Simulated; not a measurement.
# Bands, cutoff and cost in G0W0 for CF/CF (chair bilayer)

How do accuracy and time trade against each other in G0W0 on CF/CF (chair bilayer)?

Main program and level: unnamed code; G0W0 on PBEsol, plane waves, PAW; PAW set soft_1.

## 1. Set-up

The cell holds 8 atoms: 4 C and 4 F. Its edges and angles: a = 2.578 Å, b = 2.578 Å, c = 41.400 Å, α = 90.0°, β = 90.0°, γ = 120.0°. Regions: layer 1 (CF), 4 atoms (2 C and 2 F); layer 2 (CF), 4 atoms (2 C and 2 F). Vacuum lies along c.

The structure was relaxed with PBEsol-D3(BJ). The runs that relaxed it are not among those shown. The Coulomb interaction is cut off across the vacuum.

## 2. 88 empty bands, screening to 30 eV

G0W0 replaces the xc potential by the self-energy, built once from these orbitals. Only a window of levels is corrected, while the sums run over the empty bands that the input names. This step takes PAW set soft_1 files.

File input.yaml:

```yaml
crystal:
  lattice:
    - [2.5775015636, 0.0, 0.0]
    - [-1.2887507818, 2.2321818324, 0.0]
    - [0.0, 0.0, 41.4]
  atoms:
    - { symbol: C, position: [0.3333333333, 0.6666666667, 0.4351258358] }
    - { symbol: C, position: [0.6666666667, 0.3333333333, 0.4232116467] }
    - { symbol: F, position: [0.3333333333, 0.6666666667, 0.4680534723] }
    - { symbol: F, position: [0.6666666667, 0.3333333333, 0.3902764968] }
    - { symbol: C, position: [0.3333333333, 0.6666666667, 0.5767883533] }
    - { symbol: C, position: [0.6666666667, 0.3333333333, 0.5648741642] }
    - { symbol: F, position: [0.3333333333, 0.6666666667, 0.6097235032] }
    - { symbol: F, position: [0.6666666667, 0.3333333333, 0.5319465277] }
  periodic: [true, true, false]
kpoints:
  mp_grid: { grid: [6, 6, 1] }
hamiltonian:
  xc: pbesol
  pseudopotentials: { kind: paw, paw: { folder: soft_1 }, xc_functional: pbe }
scf:
  occupations: { method: fixed }
gw:
  n_empty_bands: 88
  ecut_chi: 30
  qp_bands: [v2, c2]
  qp_kpoints: band_edges
  screening: { model: contour_deformation }
```

On the command line:

```
> dft run input.yaml --threads 4 --pin off --max-ram 17510MiB --backend cpu --events-out ev --progress --plain --runs-dir out
```

Numbers of over 12 decimals in the logs are rounded to 6 here.

The log of the run:

```text
Engine: dft, aarch64-unknown-linux-gnu
Pseudopotentials: kind: paw
Pseudopotential: C, paw, valence charge 4, recommended cutoff 420 eV (normal), soft_1/C.paw
Pseudopotential: F, paw, valence charge 7, recommended cutoff 420 eV (normal), soft_1/F.paw
Functional definition: PBEsol
  exchange = pbesol_x
  correlation = pbesol_c
Crystal: 8 atoms, lattice volume = 238.193 Å³
Basis set: ecut = 420 eV, 4765 PW (Γ)
Bands: 30, of which v1, the nominal top of the filled ones, is band 22 counted from 1 (21 counted from 0)
Symmetry: 12 space group operations
Space group: P-3m1 (ITA 164), of the structure as read, at distance tolerance 6.2e-5 Å
k-points: 7 of 36
Non-local potential: C, projectors of the file, l = 0: 2, l = 1: 2, l = 2: 1
Non-local potential: F, projectors of the file, l = 0: 2, l = 1: 2, l = 2: 1
PAW form: soft (Blöchl's): semilocal exchange-correlation on the pseudo side does not see the compensation charge
PAW frozen core: C, regenerated for the run's functional, and the local potential with it (the file was generated under x = pbe(κ = 0.804, μ = 0.219515), c = pbe(β = 0.066725))
PAW frozen core: F, regenerated for the run's functional, and the local potential with it (the file was generated under x = pbe(κ = 0.804, μ = 0.219515), c = pbe(β = 0.066725))
PAW one-centre angular grid: C, 110 points (default); XC on 64 Gauss nodes
PAW one-centre angular grid: F, 110 points (default); XC on 64 Gauss nodes
Initial density: superposition of atomic densities (neutral atoms: chi_scale 0, normalization atom)
Initial wavefunctions: pseudopotential atomic-orbital guess
Functional: x = pbesol(κ = 0.804, μ = 0.123457), c = pbesol(β = 0.046)
SCF iter   1: F=—  HF=-4186.005816 eV  |F-HF|=—  |Δ(HF+E_count)|=         —  Δρ=6.63e-2  dr2=4.54e0  ethr=3.10e-3  ⟨swp⟩=6.4  Hψ=1165  notcnv=0  defer=40
preconditioner: auto → Resta (q_TF=auto, 2.059 Å⁻¹)  ε∞=1.7  [insulator: Δε(μ)=3.556 eV  Ē_g=18.966 eV  n_scr=26 (ndim 8)  ℏωp=16.0 eV  f_vac=0.715  ε∞_Penn≈1.7  vacuum switching on, ρ_ref=2.6e-2 e/Å³]
SCF iter   2: F=—  HF=-4184.762375 eV  |F-HF|=—  |Δ(HF+E_count)|=    1.24e0  Δρ=3.06e-2  dr2=8.14e-1  ethr=3.10e-3  ⟨swp⟩=2.3  Hψ=439  notcnv=0  defer=40
SCF iter   3: F=—  HF=-4184.598496 eV  |F-HF|=—  |Δ(HF+E_count)|=   1.64e-1  Δρ=1.22e-2  dr2=2.42e-1  ethr=1.85e-3  ⟨swp⟩=3.6  Hψ=453  notcnv=0  defer=40
SCF iter   4: F=—  HF=-4184.542490 eV  |F-HF|=—  |Δ(HF+E_count)|=   5.60e-2  Δρ=1.74e-3  dr2=2.82e-3  ethr=5.51e-4  ⟨swp⟩=2.9  Hψ=449  notcnv=0  defer=42
SCF iter   5: F=—  HF=-4184.542834 eV  |F-HF|=—  |Δ(HF+E_count)|=   3.44e-4  Δρ=2.26e-4  dr2=4.39e-5  ethr=6.41e-6  ⟨swp⟩=3.3  Hψ=485  notcnv=0  defer=42
SCF iter   6: F=—  HF=-4184.542858 eV  |F-HF|=—  |Δ(HF+E_count)|=   2.40e-5  Δρ=1.07e-4  dr2=2.97e-5  ethr=9.99e-8  ⟨swp⟩=3.3  Hψ=463  notcnv=0  defer=42
SCF iter   7: F=—  HF=-4184.542857 eV  |F-HF|=—  |Δ(HF+E_count)|=   1.01e-6  Δρ=5.31e-5  dr2=7.98e-6  ethr=6.76e-8  ⟨swp⟩=3.1  Hψ=418  notcnv=0  defer=42
SCF iter   8: F=—  HF=-4184.542857 eV  |F-HF|=—  |Δ(HF+E_count)|=   4.91e-7  Δρ=2.77e-5  dr2=2.05e-6  ethr=1.81e-8  ⟨swp⟩=2.0  Hψ=238  notcnv=0  defer=42
SCF iter   9: F=-4184.542857 eV  HF=-4184.542857 eV  |F-HF|=4.10e-8  |Δ(HF+E_count)|=   1.16e-7  Δρ=4.17e-6  dr2=7.04e-8  ethr=2.27e-10  ⟨swp⟩=18.0  Hψ=1544  notcnv=0
SCF 1 converged in 9 iterations: F = -4184.542857 eV  dr2 = 7.04e-8
  greatest PAW one-centre occupation: 0.933 electrons in one spin orbital (limit 2), on the F atom at site 7 (counted from 0), in its partial waves of l = 0
NSCF: frozen V_eff on 7 k-points
G₀W₀ screening: q 1/7
[... further progress lines ...]
SCF converged after 9 iterations
Free energy (F): -4184.542857 eV
Harris-Foulkes:  -4184.542857 eV  (|F-HF|=4.10e-8)
Internal energy: -4184.542857 eV  (E = F + TS)
E sigma→0 (E₀):  -4184.542857 eV
Fermi energy:    -7.568837 eV
--- Per-component energies (eV) ---
  E_band       = -765.998405
  E_kinetic    = 1138.717853
  E_local      = -204685.820336  (includes V_loc(G=0)·N_el)
  E_nonlocal   = 441.830390
  E_hartree    = 101639.308282
  E_xc         = -487.863436
  E_vxc        = -619.634863  (∫ρ·V_xc dr)
  E_paw        = -1174.966174  (= ΣΔE_a)
  E_vpaw       = -319.651882  (= ΣTr[D̂ρ^β])
  E_aug_tail   = 0.002795  (compensation charges beyond the density's cutoff)
  E_ewald      = 98943.993597
  E_core_change = 0.254173  (= ΣΔE_core)
  E_smearing   = -0.000000  (= −TS)
  E_closure    = 0.000000  (closes the sum)
  Σ components = -4184.542857   (vs F -4184.542857, Δ=0.00e0)
--- Band table (eV; the first three rows and the last of 7) ---
  k-point 0: bands = [... 18 lower, -7.5761, -7.5761, -7.5688, -7.5688, -4.6160, -4.3302, -0.1816, -0.1726, ... 4 higher]
  k-point 1: bands = [... 18 lower, -9.0617, -9.0470, -8.1343, -8.1205, -3.5109, -3.2677, 0.0084 (0.0084°), 0.0922 (0.0921°), ... 4 higher]
  k-point 2: bands = [... 18 lower, -11.0629, -11.0185, -8.8271, -8.8023, -2.5280, -2.4495, 0.6454, 0.7834, ... 4 higher]
  k-point 6: bands = [... 18 lower, -11.3443, -11.3443, -10.7656, -10.6861, 1.3845, 1.3845, 1.4454, 1.4454, ... 4 higher]
  ° read free of the cell's end (the report's vacuum.weakly_bound_levels)
  °? not known for the slab's own: over its row's bound_up_to_ev there, or no deeper under its free states than its continued_xc_part_ev in size
--- G₀W₀: contour deformation, 5 samples at zero and on the imaginary axis and 2 off it, 36 q-points, 88 empty bands' worth ---
  eigenvalues of the whole cell's RPA ε∞ on this k-mesh (on a slab, of 1 + 4πα/V) = 1.1646, 1.6287, 1.6287; static W/v taken at q = 0 is 0.690217
  bands read: the sum over 110 bands ends inside a degenerate multiplet in 1 slot, whose members it reads at an even weight; the widest, k=0: bands 110 to 111 (counted from 1) at 1/2 each
  gw.qp_kpoints: band_edges: 4 of 7 stored k-points solved, in 1 pass; an edge of the gap read off the rows below is read off those points alone
    valence top: of the k-points left out ik 4 came nearest to being solved in a further pass, in band 22 (counted from 1, as in the quasiparticle table): it holds the edge there only if its correction is more favourable than any solved in that band by at least 1.580 eV; those differ by 0.912 eV
    conduction bottom: of the k-points left out ik 4 came nearest to being solved in a further pass, in band 23 (counted from 1, as in the quasiparticle table): it holds the edge there only if its correction is more favourable than any solved in that band by at least 2.569 eV; those differ by 0.210 eV
  `?` marks the rows in doubt; gw_qp.tsv's column doubts and the gw_qp event give each row's grounds
    ik  band        ε_KS         Σx   Σc(E_QP)       V_xc       Z   E_QP_lin       E_QP  E_QP is
     0    21     -7.5688   -25.6115     3.2256   -21.0441  0.8468    -8.9268    -8.9106  root
     0    22     -7.5688   -25.6115     3.2256   -21.0441  0.8468    -8.9268    -8.9106  root
     0    23     -4.6160   -11.0778    -3.3318   -16.7521  0.8587    -2.2157    -2.2734  root
     0    24     -4.3302   -11.5536    -3.3746   -17.3767  0.8562    -1.8111    -1.8817  root
     1    21     -8.1343   -26.8737     3.5476   -21.6362  0.8429    -9.8533    -9.8242  root
     1    22     -8.1205   -26.9260     3.5511   -21.6814  0.8429    -9.8430    -9.8139  root
     1    23     -3.5109   -11.4751    -3.4451   -17.4004  0.8546    -0.9502    -1.0307  root
     1    24     -3.2677   -11.7891    -3.5035   -17.8642  0.8524    -0.5953    -0.6961  root ?
     2    21     -8.8271   -28.5006     4.0075   -22.3759  0.8377   -11.0012   -10.9444  root
     2    22     -8.8023   -28.5761     4.0115   -22.4441  0.8378   -10.9797   -10.9228  root
     2    23     -2.5280   -10.3591    -3.6388   -16.5509  0.8523     0.1176     0.0249  root
     2    24     -2.4495   -10.3977    -3.6569   -16.6259  0.8517     0.2195     0.1218  root
     3    21     -9.0789   -28.9931     4.1666   -22.5745  0.8358   -11.3998   -11.3309  root
     3    22     -9.0497   -29.0756     4.1700   -22.6514  0.8359   -11.3727   -11.3040  root
     3    23     -2.2392    -8.8781    -3.7307   -15.1037  0.8537     0.3408     0.2556  root
     3    24     -2.2126    -8.8926    -3.7354   -15.1255  0.8535     0.3710     0.2849  root
```

Elapsed: 10 s, on 4 threads of Arm Neoverse V2, shared host; peak memory 0.59 GiB.

In the SCF lines HF is the Harris–Foulkes energy and dr2 the Hartree energy of the density residual, in eV; the loop may stop once dr2 is under the threshold and the program's other checks hold. Hψ counts applications of the Hamiltonian.

Numbers from this step:

```yaml
bands_summed: 110
plane_waves_in_the_screening_matrix: 37
q_points_in_the_mesh: 36
g0w0_gap_on_the_mesh: 6.637 eV
k_of_the_valence_top: 0, 0, 0
k_of_the_conduction_bottom: 0, 0, 0
starting_gap_on_the_mesh: 2.953 eV
z_at_the_valence_top: 0.8468
z_at_the_conduction_bottom: 0.8587
least_direct_g0w0_gap_on_the_computed_points: 6.637 eV
```

The gap on the mesh goes from 2.95 eV to 6.64 eV, a correction of +3.68 eV. Between the two edge states, bare exchange in place of the xc potential would open the gap by 10.24 eV, and correlation takes back 6.56 eV.

## 3. 220 empty bands, screening to 55 eV

Bands and screening cutoff are moved together, since each hides the error of the other.

Edit input.yaml of step 2 so:

```diff
@@ -22,5 +22,6 @@
   occupations: { method: fixed }
+  convergence: { dr2_threshold: 1.0e-10 }
 gw:
-  n_empty_bands: 88
-  ecut_chi: 30
+  n_empty_bands: 220
+  ecut_chi: 55.0
   qp_bands: [v2, c2]
```

The log of the run:

```text
[...]
Crystal: 8 atoms, lattice volume = 238.193 Å³
Basis set: ecut = 420 eV, 4765 PW (Γ)
Bands: 30, of which v1, the nominal top of the filled ones, is band 22 counted from 1 (21 counted from 0)
[... 1 set-up line as in the run before ...]
[...]
k-points: 7 of 36
[...]
SCF iter   1: F=—  HF=-4186.005816 eV  |F-HF|=—  |Δ(HF+E_count)|=         —  Δρ=6.63e-2  dr2=4.54e0  ethr=3.10e-3  ⟨swp⟩=6.4  Hψ=1165  notcnv=0  defer=40
[...]
SCF iter  11: F=-4184.542857 eV  HF=-4184.542857 eV  |F-HF|=1.27e-11  |Δ(HF+E_count)|=  9.56e-10  Δρ=2.03e-7  dr2=4.04e-11  ethr=1.00e-12  ⟨swp⟩=17.6  Hψ=1593  notcnv=0
SCF 1 converged in 11 iterations: F = -4184.542857 eV  dr2 = 4.04e-11
[...]
NSCF: frozen V_eff on 7 k-points
G₀W₀ screening: q 1/7
[... further progress lines ...]
SCF converged after 11 iterations
Free energy (F): -4184.542857 eV
[...]
Internal energy: -4184.542857 eV  (E = F + TS)
E sigma→0 (E₀):  -4184.542857 eV
Fermi energy:    -7.568478 eV
[...]
--- Band table (eV; the first three rows and the last of 7) ---
  k-point 0: bands = [... 18 lower, -7.5757, -7.5757, -7.5685, -7.5685, -4.6156, -4.3298, -0.1815, -0.1725, ... 4 higher]
  k-point 1: bands = [... 18 lower, -9.0614, -9.0467, -8.1339, -8.1201, -3.5105, -3.2674, 0.0088 (0.0088°), 0.0925 (0.0925°), ... 4 higher]
  k-point 2: bands = [... 18 lower, -11.0626, -11.0181, -8.8268, -8.8020, -2.5277, -2.4491, 0.6458, 0.7837, ... 4 higher]
  k-point 6: bands = [... 18 lower, -11.3439, -11.3439, -10.7652, -10.6857, 1.3848, 1.3848, 1.4458, 1.4458, ... 4 higher]
  ° read free of the cell's end (the report's vacuum.weakly_bound_levels)
[...]
0    21     -7.5685   -25.6115     3.3430   -21.0441  0.8320    -8.8059    -8.7928  root
     0    22     -7.5685   -25.6115     3.3430   -21.0441  0.8320    -8.8059    -8.7928  root
     0    23     -4.6156   -11.0778    -3.5868   -16.7521  0.8513    -2.4855    -2.5281  root
     0    24     -4.3298   -11.5536    -3.6250   -17.3767  0.8480    -2.0795    -2.1318  root
     1    21     -8.1339   -26.8737     3.7702   -21.6362  0.8276    -9.6223    -9.6012  root
     1    22     -8.1201   -26.9260     3.7769   -21.6814  0.8276    -9.6088    -9.5878  root
     1    23     -3.5105   -11.4751    -3.7064   -17.4004  0.8464    -1.2366    -1.2916  root
     1    24     -3.2674   -11.7890    -3.7619   -17.8642  0.8436    -0.8876    -0.9541  root
[...]
3    21     -9.0786   -28.9931     4.5441   -22.5745  0.8196   -10.9949   -10.9530  root
     3    22     -9.0494   -29.0756     4.5518   -22.6514  0.8196   -10.9634   -10.9218  root
     3    23     -2.2388    -8.8781    -4.1023   -15.1037  0.8456    -0.0654    -0.1156  root
     3    24     -2.2122    -8.8926    -4.1063   -15.1255  0.8454    -0.0349    -0.0856  root
```

Run time: 25 s. Hardware: 4 threads; peak memory 1.1 GiB; 94 s of CPU time.

Numbers from this step:

```yaml
bands_summed: 242
plane_waves_in_the_screening_matrix: 249
q_points_in_the_mesh: 36
g0w0_gap_on_the_mesh: 6.265 eV
k_of_the_valence_top: 0, 0, 0
k_of_the_conduction_bottom: 0, 0, 0
starting_gap_on_the_mesh: 2.953 eV
z_at_the_valence_top: 0.8320
z_at_the_conduction_bottom: 0.8513
least_direct_g0w0_gap_on_the_computed_points: 6.265 eV
```

Against the run with 6×6×1 mesh, 88 empty bands, screening to 30 eV, PAW set soft_1 files, the gap moves by −0.37 eV.

## 4. Convergence and cost

Times are wall times on 4 threads of Arm Neoverse V2, shared host, good to a factor of about two.

```tsv
mesh	files	frequency	bands summed	cutoff (eV)	start (eV)	G0W0 (eV)	time	host memory (GiB)
6×6×1	PAW set soft_1	contour deformation	110	30	2.953	6.637	10 s	0.59
6×6×1	PAW set soft_1	contour deformation	242	55	2.953	6.265	25 s	1.1
```

The parts of the quasiparticle energy at the two band edges (eV; QP = start + Σx + Σc − Vxc):

```tsv
run	edge	start	Σx	Σc	Vxc	Z	QP
110 bands	valence top	-7.57	-25.61	3.23	-21.04	0.85	-8.91
110 bands	conduction bottom	-4.62	-11.08	-3.33	-16.75	0.86	-2.27
242 bands	valence top	-7.57	-25.61	3.34	-21.04	0.83	-8.79
242 bands	conduction bottom	-4.62	-11.08	-3.59	-16.75	0.85	-2.53
```

## 5. What came out

```json
{"110 bands, 30 eV": "6.637 eV", "242 bands, 55 eV": "6.265 eV", "estimated limit in bands and cutoff": "5.95 eV", "mesh and start": "6×6×1, PBEsol"}
```

**Reading.** A line in one over the bands through the two rungs gives 5.95 eV, −0.31 eV from the top rung; with two points alone it is an unchecked estimate. The rungs stand 0.68 eV (110 bands) and 0.31 eV (242 bands) from it. From 110 to 242 bands the gap moves by −0.37 eV while the time grows 2.4-fold. Σc changes by +0.12 eV at the valence top and −0.26 eV at the conduction bottom, so the conduction edge carries most of the change. The mesh in the plane is coarse for a sheet; gap and any exciton binding can still move on denser ones.

[Paths, hosts, dates, memory and timing lines, banners, echoed tables and standing remarks are left out of the program output.]

[Logs are printed without paths, hosts, clocks, repeated set-up lines and the standing remarks that a program may print on its own settings, such as how far it seeks lower states.]

[Runs of the session that timed out or met a known fault of the program may be left out.]

[Cells called generated may have been cut or substituted from an entry of the Crystallography Open Database or the Materials Project.]

[Hosts, paths, dates, database ids (printed as entryN), source tags and the programs' standing remarks are cut or masked in the printed files.]
